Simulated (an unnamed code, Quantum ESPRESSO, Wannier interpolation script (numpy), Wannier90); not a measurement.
# Do two codes agree on the Hall response of 1 ML Co on Mo(110), 1 substrate layers?, part 2 of 2

Aim: run one cell of 1 ML Co on Mo(110), 1 substrate layers through two programs and see how far the Hall conductivities agree.

unnamed code, and Quantum ESPRESSO with Wannier90; PBE, plane waves, spinors with spin–orbit coupling; Wannier interpolation.

So far. Step 4 (Sums over the zone): On the meshes from coarse to fine the spin Hall component z:xy at 300 K reads 0.029, -0.154 and -0.141 (hbar/e) e²/h. The last step changes it by about 9 %. Step 5 (The state with spin–orbit coupling, Quantum ESPRESSO): The run ends ferromagnetic, in the typed pattern.

**8. Wannier90**

Level of this step: PBE plane-wave DFT on spinors with spin-orbit coupling, PseudoDojo norm-conserving fully relativistic potentials; Wannier functions (Wannier90).

The subspace is chosen for smoothness across the zone with the frozen states kept; with no localisation steps the functions are the projections of the trial orbitals on that subspace.

Contents of w.win:

```
num_wann = 36
num_bands = 160
exclude_bands = 1-16
dis_win_max = 39.85
dis_froz_max = 4.38
dis_num_iter = 40
dis_conv_tol = 1e-7
dis_mix_ratio = 0.8
num_iter = 0
conv_tol = 1e-6
conv_window = 4
num_print_cycles = 50
guiding_centres = true
spinors = true
spn_formatted = true
write_u_matrices = true
begin projections
f=0.000000,0.000000,0.435169:s;p;d
f=0.500000,0.500000,0.564831:s;p;d
end projections
begin unit_cell_cart
ang
 1.57341500 -2.22514500 0.00000000
 1.57341500 2.22514500 0.00000000
 0.00000000 0.00000000 16.08569800
end unit_cell_cart
begin atoms_frac
Mo 0.00000000 0.00000000 0.43516900
Co 0.50000000 0.50000000 0.56483100
end atoms_frac
mp_grid = 5 5 1
begin kpoints
 0.0000000000 0.0000000000 0.0000000000
 0.0000000000 0.2000000000 0.0000000000
 0.0000000000 0.4000000000 0.0000000000
 ... (the rest of the uniform mesh)
end kpoints
```

The run is started by

```bash
OMP_NUM_THREADS=1 mpirun -n 2 wannier90.x w > wannier90.out
```

Output:

```text
[excerpt: banners, tables of k-points and intermediate centres left out]
                                    SYSTEM
                                    ------
                              Lattice Vectors (Ang)
                    a_1     1.573415  -2.225145   0.000000
                    a_2     1.573415   2.225145   0.000000
                    a_3     0.000000   0.000000  16.085698
                   Unit Cell Volume:     112.63452  (Ang^3)
                        Reciprocal-Space Vectors (Ang^-1)
                    b_1     1.996671  -1.411860   0.000000
[...]
 All done: wannier90 exiting
```

Wannier90's subspace iteration was stopped at its cap, which is common practice; the check of the interpolation is the first test of the model.

Numbers from this step:

- gauge-invariant spread: 28.72 Å²
- diagonal spread: 0.06692 Å²
- off-diagonal spread: 21.33 Å²
- total spread: 50.12 Å²

Interpolated by postw90 (geninterp) along a path through the zone, the model misses the run's bands near the Fermi energy by 17 meV r.m.s. (91 meV at most).

**9. Sums over the zone**

The same sums are made on Wannier90's model.

A script takes Wannier90's subspace and gauge as they are, with no iterations of its own, and reads the exact spin matrices. Pairs of states closer than 0.02 eV are damped in the spin and orbital sums (the key broadening serves the optics alone). Meshes are rounded to multiples of the Wannier mesh, and the results are averaged over the point group, which imposes its zeros and equalities. The key l_leaves_out drops the listed p shells from the orbital operator. The cell holds 16.1 Å along the normal, vacuum included. Logs give S/cm of that cell; tables and results give the sheet's conductance, and components with a current or field along the normal have no meaning. The axis is that of the majority spin, which the programs print as a positive magnetization.

Contents of berry.in:

```
seed = w
model = wannier90
reduce_mesh = true
fermi_energy = 1.37659
temperature = 300
threads = 2
electrons = 15
moments = -0.000 0.000 0.030  0.000 -0.000 1.813
meshes = 50 50 1  100 100 1  155 155 1
outer_window = -4.9 39.85
frozen_window = -4.9 4.38
l_leaves_out = 2 5  # p shells of the metals
broadening = 0.05
plane = -0.5 -0.5 -0.0  1 0 0  0 1 0
plane_points = 61
node_window = 0.2
node_mesh = 14
```

The run is started by

```bash
python berry.py berry.in
```

Output:

```text
Wannier interpolation of Berry-phase quantities

 bands 160, functions 36, k-points 25 (5 5 1), neighbours 8
 states in the outer window: 136 to 159; frozen: 20 to 26
 subspace: Omega_I = 28.7209 A^2 [...]; least singular value of the projections 7.43e-02; [...]; share on the trial orbitals 0.9703
 total spread 50.1162 A^2
   n      centre (A)                     spread (A^2)
   1    0.0000    0.0000    7.0609     2.4589
   2    0.0000    0.0000    7.0614     2.4535
   3    0.0000    0.0000    6.6689     2.5229
   4    0.0000    0.0000    6.6828     2.5445
   5    0.0000    0.0000    6.8287     2.3435
   6    0.0000    0.0000    6.8234     2.3350
[...]
sums are averaged over 4 operations of the point group (2 with time reversal)
 Fermi level of the model for 15 electrons at 300 K: 1.3883 eV (+12 meV from the typed one)
 model ready after 5 s

 anomalous Hall conductivity at the Fermi level (S/cm)
   mesh            T = 0: yz          zx          xy    |  T: yz          zx          xy       seconds   points summed
   50   50    1          0.0         0.0       -78.0  |         0.0         0.0       -55.3       3.5      2500
  100  100    1          0.0         0.0       -38.4  |         0.0         0.0        13.1       3.8      2775
  155  155    1          0.0         0.0       -23.8  |         0.0         0.0        -7.1       8.6      6400
 mesh 50 50 1: spin Hall z:xy x:yz y:zx      -7.2       7.2      -3.3; orbital    1882.0    -439.9     936.7; Nernst   0.000   0.000   0.437
 mesh 100 100 1: spin Hall z:xy x:yz y:zx     -35.3       7.8      -4.7; orbital    1860.6    -440.3     949.1; Nernst   0.000   0.000   1.163
 mesh 155 155 1: spin Hall z:xy x:yz y:zx     -32.6       8.1      -3.7; orbital    1865.0    -440.4     948.2; Nernst   0.000   0.000   1.153
 largest part removed by the averaging on the shifted mesh 50 50 1 (noise of model and mesh): ahc 1, shc 40, ohc 68

 at the Fermi level, T = 300 K: states below 15.000, density of states 3.653 /eV a cell
 anomalous Nernst conductivity yz zx xy (A/(m K)):     0.000     0.000     1.153
 plasma energies xx yy zz (eV):    3.043    3.517    0.000
 spin moment of the model (muB):    0.000    0.000    1.726
 orbital moment about the atoms (muB):   0.0000   0.0000   0.1271
 spin Hall conductivity ((hbar/e) S/cm); rows current, columns field
   x         0.0        0.0        0.0
             0.0        0.0        8.1
             0.0        7.4        0.0
   y         0.0        0.0       -3.2
             0.0        0.0        0.0
            -3.7        0.0        0.0
   z         0.0      -32.6        0.0
            58.5        0.0        0.0
             0.0        0.0        0.0
 orbital (atom-centred) Hall conductivity ((hbar/e) S/cm); rows current, columns field
   x         0.0        0.0        0.0
             0.0        0.0     -440.4
             0.0     -757.7        0.0
   y         0.0        0.0      434.2
             0.0        0.0        0.0
           948.2        0.0        0.0
   z         0.0     1865.0        0.0
          -837.8        0.0        0.0
             0.0        0.0        0.0
 Berry curvature dipole D_ab:   0.0000  -0.0154   0.0000   0.0096   0.0000   0.0000   0.0000   0.0000   0.0000

[...]
curvature map on 61 x 61 points: largest |Omega| x y z (A^2)       12.3       21.6      717.3

 touching points of neighbouring bands within 0.2 eV: 2 found (1 s; the search isn't exhaustive)
    k (fractional)              lower band  E-EF (eV)  Chern number
  -0.3788   0.2524   0.0000       15      -0.055 line or unresolved
  -0.2524   0.3788   0.0000       15      -0.055 line or unresolved

 done after 25 s
```

The job ended after 26 s (2 threads; peak memory 0.43 GiB; 44 s of CPU time).

The model follows the run's bands within 1.5 eV of the Fermi energy to 17 meV r.m.s. and 91 meV at worst, inside the 50 and 400 meV that were set as limits.

On the meshes from coarse to fine the Hall conductance at 300 K reads -0.230, 0.054 and -0.029 e²/h. The value is small, and the last step changes it by about 0.08.

On the meshes from coarse to fine the spin Hall component z:xy at 300 K reads -0.030, -0.147 and -0.135 (hbar/e) e²/h. The last step changes it by about 8 %.

**10. The two chains compared**

Potentials: norm-conserving in the unnamed code, norm-conserving in Quantum ESPRESSO (the same PseudoDojo files). Cutoffs 1040 and 1115.7 eV, self-consistent meshes 8×8×1 and 8×8×1, smearing 0.05 and 0.05 eV.

```csv
quantity,unnamed code,Quantum ESPRESSO
"Hall conductivity, xy (e²/h)",-0.095,-0.029
spin Hall conductivity ((hbar/e) e²/h),-0.141,-0.135
"miss along the path near the Fermi energy, r.m.s. (eV)",0.01448,0.0171
```

The runs together. The anomalous Hall conductivity by shift of the Fermi energy, zero at the neutral filling:

```csv
shift of the Fermi energy (eV),unnamed code (e²/h),Quantum ESPRESSO (e²/h)
-1.50,-0.749,-0.861
-1.40,-0.016,0.019
-1.35,-0.296,-0.146
-1.25,-0.852,-0.77
-1.20,-0.032,0.019
-1.10,0.398,0.411
-1.00,-0.096,-0.124
-0.95,-0.276,-0.304
-0.85,-0.789,-0.779
-0.75,-1.46,-1.41
-0.70,-0.711,-0.622
-0.60,0.586,0.714
-0.55,1.07,1.13
-0.45,1.06,1.07
-0.35,0.784,0.989
-0.30,0.828,0.953
-0.20,0.838,0.828
-0.10,0.404,0.456
-0.05,0.097,0.277
0.00,-0.095,-0.029
0.05,-0.323,-0.319
0.10,-0.528,-0.426
0.20,-0.278,-0.235
0.30,-0.086,-0.162
0.35,0.833,0.65
0.45,0.534,0.498
0.55,0.11,0.101
0.60,0.218,0.224
0.70,0.415,0.472
0.75,0.528,0.426
0.85,0.86,0.771
0.95,0.622,0.588
1.00,0.572,0.718
1.10,0.402,0.527
1.20,0.264,0.3
1.25,0.07,0.152
1.35,-0.205,-0.109
1.40,-0.478,-0.288
1.50,-0.262,-0.32
```

**11. Results**

```
Hall conductivity, xy, unnamed           : -0.095 e²/h
Hall conductivity, xy, Quantum ESPRESSO  : -0.029 e²/h
spin Hall conductivity, unnamed          : -0.141 (hbar/e) e²/h
spin Hall conductivity, Quantum ESPRESSO : -0.135 (hbar/e) e²/h
```

What this shows: The Hall conductivities, -0.095 and -0.029, differ by 69 % of the larger, which lies inside the last mesh step of the sums (0.15), so no difference between the programs is shown. The spin Hall conductivities, -0.141 and -0.135, differ by 4.3 % of the larger, which lies inside the last mesh step of the sums (0.013), so no difference between the programs is shown. In doubt for the unnamed code: the Hall value (not converged in the mesh) and the spin Hall value (the coarsest mesh lies far off, so two meshes alone agree; on the coarsest mesh the averaging over the point group removed a part that isn't small against it). A shift of the Fermi energy by ±0.1 eV moves the largest component of the unnamed-code model between -0.528 and 0.404 e²/h, so doping, disorder or another functional can change it much. In doubt for Quantum ESPRESSO: the Hall value (not converged in the mesh) and the spin Hall value (on the coarsest mesh the averaging over the point group removed a part that isn't small against it). Over the scan the two curves (xy) lie furthest apart at a shift of -0.35 eV (0.784 against 0.989), which is 14 % of the larger curve's peak. Both models are summed by one script on like meshes, so this tests the states and the Wannier functions, not the sum. The spin operators differ too: projected for the unnamed code, exact for Quantum ESPRESSO. The self-consistent runs give net moments of 1.80 and 1.80 μB a cell. In the results only the spin Hall component with the spin along the moments is given; where spin–orbit splittings are small, it also hangs on the damping of close pairs (0.02 eV here). Only the intrinsic part is computed; wherever there are carriers, scattering adds side-jump and skew parts of either sign. The typed magnetic state was kept; it was not shown to be the lowest, and a real sample may order otherwise. The atoms were not relaxed.

[Logs and program files are shortened in this print: banners, set-up blocks, solver, clock and traceback lines can be left out without a mark of their own.]

[Logs are printed without paths, hosts, clocks, repeated set-up lines and the standing remarks that a program may print on its own settings, such as how far it seeks lower states.]

[Hosts, paths, dates, database ids (printed as entryN), source tags and the programs' standing remarks are cut or masked in the printed files.]

[Where a cell is said to come from a database of computed structures, the database is the Materials Project.]

[Lattice constants of own cells that a recipe calls measured were typed without a cited source.]

[This study's Quantum ESPRESSO runs used version 7.5.]
